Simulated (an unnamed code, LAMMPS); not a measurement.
**A faulty run on glassy CaAl2Si6O16 (125 atoms)**

Program: the unnamed code. The cell: 10 Al, 5 Ca, 80 O and 30 Si.

Input file input.yaml:

```yaml
crystal:
  lattice:
    - [11.75268, 0.0, 0.0]
    - [0.0, 11.75268, 0.0]
    - [0.0, 0.0, 11.75268]
  atoms:
    - { symbol: Al, position: [0.90781, 0.77729, 0.95352] }
    - { symbol: Al, position: [0.71307, 0.62387, 0.61921] }
    - { symbol: Al, position: [0.58129, 0.25973, 0.78334] }
    - { symbol: Al, position: [0.8447, 0.79751, 0.49028] }
    - { symbol: Al, position: [0.99389, 0.44821, 0.94613] }
    - { symbol: Al, position: [0.33322, 0.2096, 0.88294] }
    - { symbol: Al, position: [0.24819, 0.54822, 0.99241] }
    - { symbol: Al, position: [0.87724, 0.48503, 0.74647] }
    - { symbol: Al, position: [0.35499, 0.48307, 0.34291] }
    - { symbol: Al, position: [0.10695, 0.50129, 0.43336] }
    - { symbol: Ca, position: [0.14692, 0.34185, 0.23187] }
    - { symbol: Ca, position: [0.81456, 0.90985, 0.16494] }
    - { symbol: Ca, position: [0.51524, 0.02373, 0.73512] }
    - { symbol: Ca, position: [0.3865, 0.79264, 0.87601] }
    - { symbol: Ca, position: [0.6835, 0.33692, 0.57919] }
    - { symbol: O, position: [0.49964, 0.3221, 0.67537] }
    - { symbol: O, position: [0.96484, 0.03909, 0.26982] }
    - { symbol: O, position: [0.39721, 0.86065, 0.06861] }
    [... 101 atom lines left out ...]
    - { symbol: Si, position: [0.52991, 0.14543, 0.3814] }
    - { symbol: Si, position: [0.78174, 0.08509, 0.76136] }
    - { symbol: Si, position: [0.73485, 0.42082, 0.95043] }
    - { symbol: Si, position: [0.59379, 0.89671, 0.46509] }
    - { symbol: Si, position: [0.93159, 0.15671, 0.20586] }
    - { symbol: Si, position: [0.69995, 0.83119, 0.78888] }
kpoints:
  mp_grid: { grid: [1, 1, 1] }
hamiltonian:
  xc: pbe
scf:
  occupations: { method: tetrahedron }
  eigensolver: { kind: { support_functions: { accuracy: low } } }
  max_iter: 50
output:
  forces: true
```

Command:

```bash
$ dft run input.yaml --threads 6 --pin off --max-ram 102400MiB --backend cuda --events-out ev --progress --plain --runs-dir out
```

The program printed:

```text
Error: scf.eigensolver.kind.support_functions with scf.occupations.method: tetrahedron|tetrahedron_uncorrected — tetrahedra are not implemented on support functions; set another scf.occupations.method, or use scf.eigensolver.kind: auto
```

It took 0.05 s on 6 threads of AMD EPYC 7R13 (Zen 3), shared host; peak memory 0.044 GiB.

**Question.** What is wrong with this input, and how is it mended?

Tetrahedra on support functions: support_functions.accuracy = "low" and scf.occupations.method = "tetrahedron".

The fix is to go back to the occupations of the reference.

The program refused it before any cycle.

[Logs are printed without paths, hosts, clocks, repeated set-up lines and the standing remarks that a program may print on its own settings, such as how far it seeks lower states.]

[Hosts, paths, dates, database ids (printed as entryN), source tags and the programs' standing remarks are cut or masked in the printed files.]
